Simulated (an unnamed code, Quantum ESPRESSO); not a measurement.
# Work function of Ti(0001), 6 layers, part 3 of 6

How much energy does it take to lift an electron out of Ti(0001), 6 layers, and how far do the settings matter?

Quantum ESPRESSO 7.5; plane-wave DFT, PBE, GBRV ultrasoft pseudopotentials; cross-check by the unnamed code with PAW datasets.

So far. Step 5 (Planar and running averages): Where the running mean is not flat inside, average.x's window, rounded to the grid, doesn't match the spacings there. Step 6 (Valence density): The density integrates to 72.000 electrons, as the 72 of the input ask.

## Step 7: Projections on atomic orbitals

Projections on atomic orbitals tell which layers and orbitals hold the states near the zero of energy.

pdos.in reads:

```
&projwfc
  prefix = 'scf'
  outdir = './out'
  filpdos = 'pdos'
  Emin = -3.396
  Emax = 8.604
  DeltaE = 0.1
  ngauss = 0
  degauss = 0.01
/
```

Command:

```bash
OMP_NUM_THREADS=1 mpirun -n 4 projwfc.x -in pdos.in > pdos.out
```

Log:

```text
[banner, memory and clock lines left out]
Program PROJWFC v.7.5 starts

          URL

     ./out/scf.save/

     IMPORTANT: XC functional enforced from input :
     Exchange-correlation= PBE
                           (   1   4   3   4   0   0   0)
     Any further DFT definition will be discarded
     Please, verify this is what you really want

     Check: negative core charge=   -0.000005

     negative rho (up, down):  9.721E-03 0.000E+00

     Gaussian broadening (read from input): ngauss,degauss=   0    0.010000

     Calling projwave ....
     one sub-group per band group will be used

     linear algebra parallelized on   4 procs

  Problem Sizes
  natomwfc =           60
  nx       =           30
  nbnd     =           43
  nkstot   =           19
  npwx     =         1548
  nkb      =          108

     Atomic states used for projection
     (read from pseudopotential files):

     state #   1: atom   1 (Ti ), wfc  1 (l=0 m= 1)
     state #   2: atom   1 (Ti ), wfc  2 (l=1 m= 1)
     state #   3: atom   1 (Ti ), wfc  2 (l=1 m= 2)
     state #   4: atom   1 (Ti ), wfc  2 (l=1 m= 3)
     state #   5: atom   1 (Ti ), wfc  3 (l=0 m= 1)
     state #   6: atom   1 (Ti ), wfc  4 (l=2 m= 1)
     state #   7: atom   1 (Ti ), wfc  4 (l=2 m= 2)
     state #   8: atom   1 (Ti ), wfc  4 (l=2 m= 3)
     state #   9: atom   1 (Ti ), wfc  4 (l=2 m= 4)
     state #  10: atom   1 (Ti ), wfc  4 (l=2 m= 5)
     state #  11: atom   2 (Ti ), wfc  1 (l=0 m= 1)
     state #  12: atom   2 (Ti ), wfc  2 (l=1 m= 1)
     state #  13: atom   2 (Ti ), wfc  2 (l=1 m= 2)
     state #  14: atom   2 (Ti ), wfc  2 (l=1 m= 3)
     state #  15: atom   2 (Ti ), wfc  3 (l=0 m= 1)
     state #  16: atom   2 (Ti ), wfc  4 (l=2 m= 1)
     state #  17: atom   2 (Ti ), wfc  4 (l=2 m= 2)
     state #  18: atom   2 (Ti ), wfc  4 (l=2 m= 3)
     state #  19: atom   2 (Ti ), wfc  4 (l=2 m= 4)
     state #  20: atom   2 (Ti ), wfc  4 (l=2 m= 5)
     state #  21: atom   3 (Ti ), wfc  1 (l=0 m= 1)
     state #  22: atom   3 (Ti ), wfc  2 (l=1 m= 1)
     state #  23: atom   3 (Ti ), wfc  2 (l=1 m= 2)
     state #  24: atom   3 (Ti ), wfc  2 (l=1 m= 3)
     state #  25: atom   3 (Ti ), wfc  3 (l=0 m= 1)
     state #  26: atom   3 (Ti ), wfc  4 (l=2 m= 1)
     state #  27: atom   3 (Ti ), wfc  4 (l=2 m= 2)
     state #  28: atom   3 (Ti ), wfc  4 (l=2 m= 3)
     state #  29: atom   3 (Ti ), wfc  4 (l=2 m= 4)
     state #  30: atom   3 (Ti ), wfc  4 (l=2 m= 5)
     state #  31: atom   4 (Ti ), wfc  1 (l=0 m= 1)
     state #  32: atom   4 (Ti ), wfc  2 (l=1 m= 1)
     state #  33: atom   4 (Ti ), wfc  2 (l=1 m= 2)
     state #  34: atom   4 (Ti ), wfc  2 (l=1 m= 3)
     state #  35: atom   4 (Ti ), wfc  3 (l=0 m= 1)
     state #  36: atom   4 (Ti ), wfc  4 (l=2 m= 1)
     state #  37: atom   4 (Ti ), wfc  4 (l=2 m= 2)
     state #  38: atom   4 (Ti ), wfc  4 (l=2 m= 3)
     state #  39: atom   4 (Ti ), wfc  4 (l=2 m= 4)
     state #  40: atom   4 (Ti ), wfc  4 (l=2 m= 5)
     state #  41: atom   5 (Ti ), wfc  1 (l=0 m= 1)
     state #  42: atom   5 (Ti ), wfc  2 (l=1 m= 1)
     state #  43: atom   5 (Ti ), wfc  2 (l=1 m= 2)
     state #  44: atom   5 (Ti ), wfc  2 (l=1 m= 3)
     state #  45: atom   5 (Ti ), wfc  3 (l=0 m= 1)
     state #  46: atom   5 (Ti ), wfc  4 (l=2 m= 1)
     state #  47: atom   5 (Ti ), wfc  4 (l=2 m= 2)
     state #  48: atom   5 (Ti ), wfc  4 (l=2 m= 3)
     state #  49: atom   5 (Ti ), wfc  4 (l=2 m= 4)
     state #  50: atom   5 (Ti ), wfc  4 (l=2 m= 5)
     state #  51: atom   6 (Ti ), wfc  1 (l=0 m= 1)
     state #  52: atom   6 (Ti ), wfc  2 (l=1 m= 1)
     state #  53: atom   6 (Ti ), wfc  2 (l=1 m= 2)
     state #  54: atom   6 (Ti ), wfc  2 (l=1 m= 3)
     state #  55: atom   6 (Ti ), wfc  3 (l=0 m= 1)
     state #  56: atom   6 (Ti ), wfc  4 (l=2 m= 1)
     state #  57: atom   6 (Ti ), wfc  4 (l=2 m= 2)
     state #  58: atom   6 (Ti ), wfc  4 (l=2 m= 3)
     state #  59: atom   6 (Ti ), wfc  4 (l=2 m= 4)
     state #  60: atom   6 (Ti ), wfc  4 (l=2 m= 5)

[... projections of each state ...]
Lowdin Charges:

     Atom #   1: total charge =  11.6904, s =  3.0907,
     Atom #   1: total charge =  11.6904, p =  5.9882, pz=  1.9958, px=  1.9962, py=  1.9962,
     Atom #   1: total charge =  11.6904, d =  2.6114, dz2=  0.5012, dxz=  0.4926, dyz=  0.4926, dx2-y2=  0.5625, dxy=  0.5625,
     Atom #   2: total charge =  11.6556, s =  3.0337,
     Atom #   2: total charge =  11.6556, p =  5.9895, pz=  1.9957, px=  1.9969, py=  1.9969,
     Atom #   2: total charge =  11.6556, d =  2.6324, dz2=  0.5847, dxz=  0.4882, dyz=  0.4882, dx2-y2=  0.5356, dxy=  0.5356,
     Atom #   3: total charge =  11.6574, s =  3.0489,
     Atom #   3: total charge =  11.6574, p =  5.9901, pz=  1.9963, px=  1.9969, py=  1.9969,
     Atom #   3: total charge =  11.6574, d =  2.6183, dz2=  0.5883, dxz=  0.4519, dyz=  0.4519, dx2-y2=  0.5631, dxy=  0.5631,
     Atom #   4: total charge =  11.6574, s =  3.0489,
     Atom #   4: total charge =  11.6574, p =  5.9901, pz=  1.9963, px=  1.9969, py=  1.9969,
     Atom #   4: total charge =  11.6574, d =  2.6183, dz2=  0.5883, dxz=  0.4519, dyz=  0.4519, dx2-y2=  0.5631, dxy=  0.5631,
     Atom #   5: total charge =  11.6556, s =  3.0337,
     Atom #   5: total charge =  11.6556, p =  5.9895, pz=  1.9957, px=  1.9969, py=  1.9969,
     Atom #   5: total charge =  11.6556, d =  2.6324, dz2=  0.5847, dxz=  0.4882, dyz=  0.4882, dx2-y2=  0.5356, dxy=  0.5356,
     Atom #   6: total charge =  11.6904, s =  3.0907,
     Atom #   6: total charge =  11.6904, p =  5.9882, pz=  1.9958, px=  1.9962, py=  1.9962,
     Atom #   6: total charge =  11.6904, d =  2.6114, dz2=  0.5012, dxz=  0.4926, dyz=  0.4926, dx2-y2=  0.5625, dxy=  0.5625,
     Spilling Parameter:   0.0277
```

This step gave:

```
spilling of the projection : 0.0277
```

Projected DOS an atom over height of the atomic layer and energy from the Fermi level. Columns are the atomic layers from the bottom up.

Ten even steps from '_' (0.00 states/eV) to '@' (2.08 states/eV), each cell a mean:
```
@@**@@@@**@@
@@==++++==@@
**==++++==**
##**%%%%**##
++**====**++
==++++++++==
++**====**++
--========--
::::::::::::
............
............
____....____
____________
____________
____________
____________
____________
____________
____________
____________
____________
____________
```
Columns: height of the atomic layer (Å) from 8.14 to 19.6; rows upwards: energy from the Fermi level (eV) from -8.00 to 0.500.

The atomic orbitals miss 2.8 % of the occupied states, so charges and projections are rough.

## Step 8: Ground state: open boundaries by the effective screening medium

The effective screening medium with bc1 puts vacuum on both sides and removes the images along the normal. The slab must sit about z = 0, symmetry is kept, and the .esm1 file holds the planar potential.

esm.in reads:

```
&control
  prefix = 'esm'
  outdir = './out'
  pseudo_dir = './pseudo'
  calculation = 'scf'
  tprnfor = .true.
/
&system
  ibrav = 0
  nat = 6
  ntyp = 1
  ecutwfc = 40
  ecutrho = 200
  occupations = 'smearing'
  smearing = 'mv'
  degauss = 0.02
  assume_isolated = 'esm'
  esm_bc = 'bc1'
/
&electrons
  conv_thr = 1e-07
  mixing_beta = 0.4
  electron_maxstep = 120
  mixing_mode = 'local-TF'
/
ATOMIC_SPECIES
  Ti  47.8670  ti_pbe_v1.4.uspp.F.UPF
CELL_PARAMETERS angstrom
  2.95000000000000 0.00000000000000 0.00000000000000
  1.47500000000000 2.55477494116409 0.00000000000000
  0.00000000000000 0.00000000000000 27.71150000000000
ATOMIC_POSITIONS crystal
  Ti  0.666666666700 0.666666666700 -0.206089840800
  Ti  0.000000000000 0.000000000000 -0.127928220700
  Ti  0.666666666700 0.666666666700 -0.042262237700
  Ti  0.000000000000 0.000000000000 0.042262237700
  Ti  0.666666666700 0.666666666700 0.127928220700
  Ti  0.000000000000 0.000000000000 0.206089840800
K_POINTS automatic
  12 12 1 0 0 0
```

Command:

```bash
OMP_NUM_THREADS=1 mpirun -n 4 pw.x -nk 4 -in esm.in > esm.out
```

Log:

```text
[banner, memory and clock lines left out]
Program PWSCF v.7.5 starts
[citation notice left out]

[...]
Message from routine setup:
[...]
bravais-lattice index     =            0
     lattice parameter (alat)  =       5.5747  a.u.
     unit-cell volume          =    1409.3904 (a.u.)^3
     number of atoms/cell      =            6
     number of atomic types    =            1
     number of electrons       =        72.00
     number of Kohn-Sham states=           43
     kinetic-energy cutoff     =      40.0000  Ry
     charge density cutoff     =     200.0000  Ry
     scf convergence threshold =      1.0E-07
     mixing beta               =       0.4000
     number of iterations used =            8  local-TF  mixing
     Exchange-correlation=  SLA  PW   PBX  PBC
                           (   1   4   3   4   0   0   0)

     Effective Screening Medium Method
     Boundary Conditions: Vacuum-Slab-Vacuum
     total charge in unit cell        =   0.0000
     grid points for fit at edges     =        4

[...]
PseudoPot. # 1 for Ti read from file:
     ./pseudo/ti_pbe_v1.4.uspp.F.UPF
     Pseudo is Ultrasoft + core correction, Zval = 12.0
     Generated by new atomic code, or converted to UPF format
     Using radial grid of  851 points,  6 beta functions with:
                l(1) =   0
                l(2) =   0
                l(3) =   1
                l(4) =   1
                l(5) =   2
                l(6) =   2
     Q(r) pseudized with  6 coefficients,  rinner =    1.000   1.000   1.000
                                                       1.000   1.000

     atomic species   valence    mass     pseudopotential
     Ti               12.00    47.86700     Ti( 1.00)

     12 Sym. Ops., with inversion, found ( 6 have fractional translation)

[...]
number of k points=    19  Marzari-Vanderbilt smearing, width (Ry)=  0.0200
[...]
Dense  grid:    67483 G-vectors     FFT dimensions: (  27,  27, 240)

     Smooth grid:    48271 G-vectors     FFT dimensions: (  24,  24, 216)

     Check: negative core charge=   -0.000005

     Initial potential from superposition of free atoms

     starting charge      65.9997, renormalised to      72.0000

     negative rho (up, down):  1.468E-02 0.000E+00
     Starting wfcs are   60 randomized atomic wfcs

     Self-consistent Calculation

     iteration #  1     ecut=    40.00 Ry     beta= 0.40
     Davidson diagonalization with overlap
     ethr =  1.00E-02,  avg # of iterations =  6.5

     negative rho (up, down):  1.322E-02 0.000E+00

     total energy              =    -715.47195858 Ry
     estimated scf accuracy    <       2.78706343 Ry

     iteration #  2     ecut=    40.00 Ry     beta= 0.40
[...]
negative rho (up, down):  1.155E-02 0.000E+00

[...]
total energy              =    -714.78385361 Ry
     estimated scf accuracy    <       1.46751376 Ry

     iteration #  3     ecut=    40.00 Ry     beta= 0.40
[...]
negative rho (up, down):  1.116E-02 0.000E+00

[...]
total energy              =    -715.23637390 Ry
     estimated scf accuracy    <       0.12779157 Ry

     iteration #  4     ecut=    40.00 Ry     beta= 0.40
[...]
c_bands:  2 eigenvalues not converged
     c_bands:  5 eigenvalues not converged
     c_bands:  3 eigenvalues not converged
     c_bands:  1 eigenvalues not converged
[...]
negative rho (up, down):  1.187E-02 0.000E+00

[...]
total energy              =    -715.36515115 Ry
     estimated scf accuracy    <       0.14244452 Ry

     iteration #  5     ecut=    40.00 Ry     beta= 0.40
[...]
c_bands:  1 eigenvalues not converged
     c_bands:  1 eigenvalues not converged
[...]
negative rho (up, down):  1.760E-02 0.000E+00

[...]
total energy              =    -715.37416136 Ry
     estimated scf accuracy    <       0.10223849 Ry

     iteration #  6     ecut=    40.00 Ry     beta= 0.40
[...]
negative rho (up, down):  2.803E-02 0.000E+00

[...]
total energy              =    -715.34115554 Ry
     estimated scf accuracy    <       0.09895015 Ry

[...]
iteration # 19     ecut=    40.00 Ry     beta= 0.40
[...]
c_bands:  1 eigenvalues not converged
     c_bands:  5 eigenvalues not converged
     c_bands:  1 eigenvalues not converged
[...]
negative rho (up, down):  9.791E-03 0.000E+00

[...]
total energy              =    -715.36840221 Ry
     estimated scf accuracy    <       0.00000801 Ry

     iteration # 20     ecut=    40.00 Ry     beta= 0.40
[...]
negative rho (up, down):  9.758E-03 0.000E+00

[...]
total energy              =    -715.36849604 Ry
     estimated scf accuracy    <       0.00000245 Ry

     iteration # 21     ecut=    40.00 Ry     beta= 0.40
[...]
c_bands:  2 eigenvalues not converged
[...]
negative rho (up, down):  9.744E-03 0.000E+00

[...]
total energy              =    -715.36851978 Ry
     estimated scf accuracy    <       0.00000047 Ry

     iteration # 22     ecut=    40.00 Ry     beta= 0.40
[...]
c_bands:  1 eigenvalues not converged
     c_bands:  1 eigenvalues not converged
[...]
negative rho (up, down):  9.721E-03 0.000E+00

[...]
End of self-consistent calculation

          k = 0.0000 0.0000 0.0000 (  6093 PWs)   bands (ev):

   -61.2981 -61.2978 -61.2249 -61.1652 -61.0740 -61.0702 -37.8322 -37.7949
   -37.6642 -37.4249 -37.2705 -37.2705 -37.2704 -37.2704 -37.2033 -37.1923
   -37.1923 -37.1477 -37.1477 -37.1441 -37.0804 -37.0804 -37.0776 -37.0776
   -10.3671  -9.8632  -9.0792  -8.1901  -7.4965  -7.1335  -4.6233  -4.6002
    -4.0953  -4.0924  -3.7991  -3.7958  -3.7888  -3.7886  -3.7646  -3.7016
    -3.7013  -3.6935  -3.6931

          k = 0.0000 0.0962 0.0000 (  6073 PWs)   bands (ev):

   -61.2926 -61.2923 -61.2193 -61.1612 -61.0705 -61.0670 -37.8197 -37.7858
   -37.6611 -37.4346 -37.3124 -37.3021 -37.2788 -37.2786 -37.2198 -37.2114
   -37.2010 -37.1588 -37.1539 -37.1442 -37.1047 -37.1042 -37.0859 -37.0826
   -10.1771  -9.6785  -8.9023  -8.0205  -7.3305  -6.9765  -4.7033  -4.6816
    -4.2814  -4.1943  -4.0856  -3.9049  -3.8846  -3.7036  -3.6946  -3.6769
    -3.6687  -3.6176  -3.5629

[...]
the Fermi energy is    -4.4104 ev

!    total energy              =    -715.36853698 Ry
     estimated scf accuracy    <       0.00000009 Ry
     smearing contrib. (-TS)   =      -0.00257723 Ry
     internal energy E=F+TS    =    -715.36595974 Ry

     The total energy is F=E-TS. E is the sum of the following terms:
     one-electron contribution =   20656.48097611 Ry
     hartree contribution      =  -10351.41739038 Ry
     xc contribution           =    -108.10039768 Ry
     ewald contribution        =  -10912.32914780 Ry

     convergence has been achieved in  22 iterations

     negative rho (up, down):  9.721E-03 0.000E+00

     Forces acting on atoms (cartesian axes, Ry/au):

     atom    1 type  1   force =    -0.00000000   -0.00000000    0.00056342
     atom    2 type  1   force =     0.00000000    0.00000000   -0.00075075
     atom    3 type  1   force =     0.00000000    0.00000000    0.00729063
     atom    4 type  1   force =     0.00000000    0.00000000   -0.00729063
     atom    5 type  1   force =     0.00000000    0.00000000    0.00075075
     atom    6 type  1   force =     0.00000000    0.00000000   -0.00056342

     Total force =     0.010396     Total SCF correction =     0.001566
     SCF correction compared to forces is large: reduce conv_thr to get better values

[...]
```

This step gave:

* free energy: -9733.0848 eV
* Fermi energy: -4.410 eV
* vacuum line at the lower end of the cell, over the Fermi level: 4.410 eV
* vacuum line at the upper end of the cell, over the Fermi level: 4.410 eV

The potential energy, planar mean oscillates, so the rows of the table below give means over windows of 2.31 Å about each position, cut where the curve ends. Its maxima inside the range that stand out by 2 % of the span (Å: eV): -4.6: -1.36, -2.3: -0.274, 0.0: -0.422, 2.3: -0.274, 4.6: -1.36. Its minima: -5.8: -19.4, -3.6: -19.3, -1.1: -19.3, 1.1: -19.3, 3.6: -19.3, 5.8: -19.4.

Electrostatic potential energy of an electron; zero at the Fermi level. The potential energy, planar mean by z; means over each step:

z (Å), potential energy, planar mean (eV) and a bar from the least value:
```
   -12.71        4.4 ##############################
   -10.39        4.4 ##############################
    -8.08        3.7 ############################
    -5.77       -9.0 
    -3.46       -8.9 
    -1.15       -8.8 
     1.16       -8.8 
     3.47       -8.9 
     5.78       -9.0 
     8.09        3.7 ############################
    10.40        4.4 ##############################
    12.71        4.4 ##############################
```

The vacuum levels are read from the outermost 0.7 Å of the cell on either side.

The run needed 22 iterations to bring the estimated error under 1e-07 Ry; the largest force on any atom, held or free, is 0.19 eV/Å.

The upper level is 4.410 eV against 4.412 eV from the periodic run.

[end of part 3 of 6]

[Logs are printed without paths, hosts, clocks, repeated set-up lines and the standing remarks that a program may print on its own settings, such as how far it seeks lower states.]

[Hosts, paths, dates, database ids (printed as entryN), source tags and the programs' standing remarks are cut or masked in the printed files.]

[Maps of the electrostatic potential energy from the unnamed code leave out the sawtooth potential of an applied field or a dipole correction, so their vacuum need not be flat; planar profiles and work functions include it.]
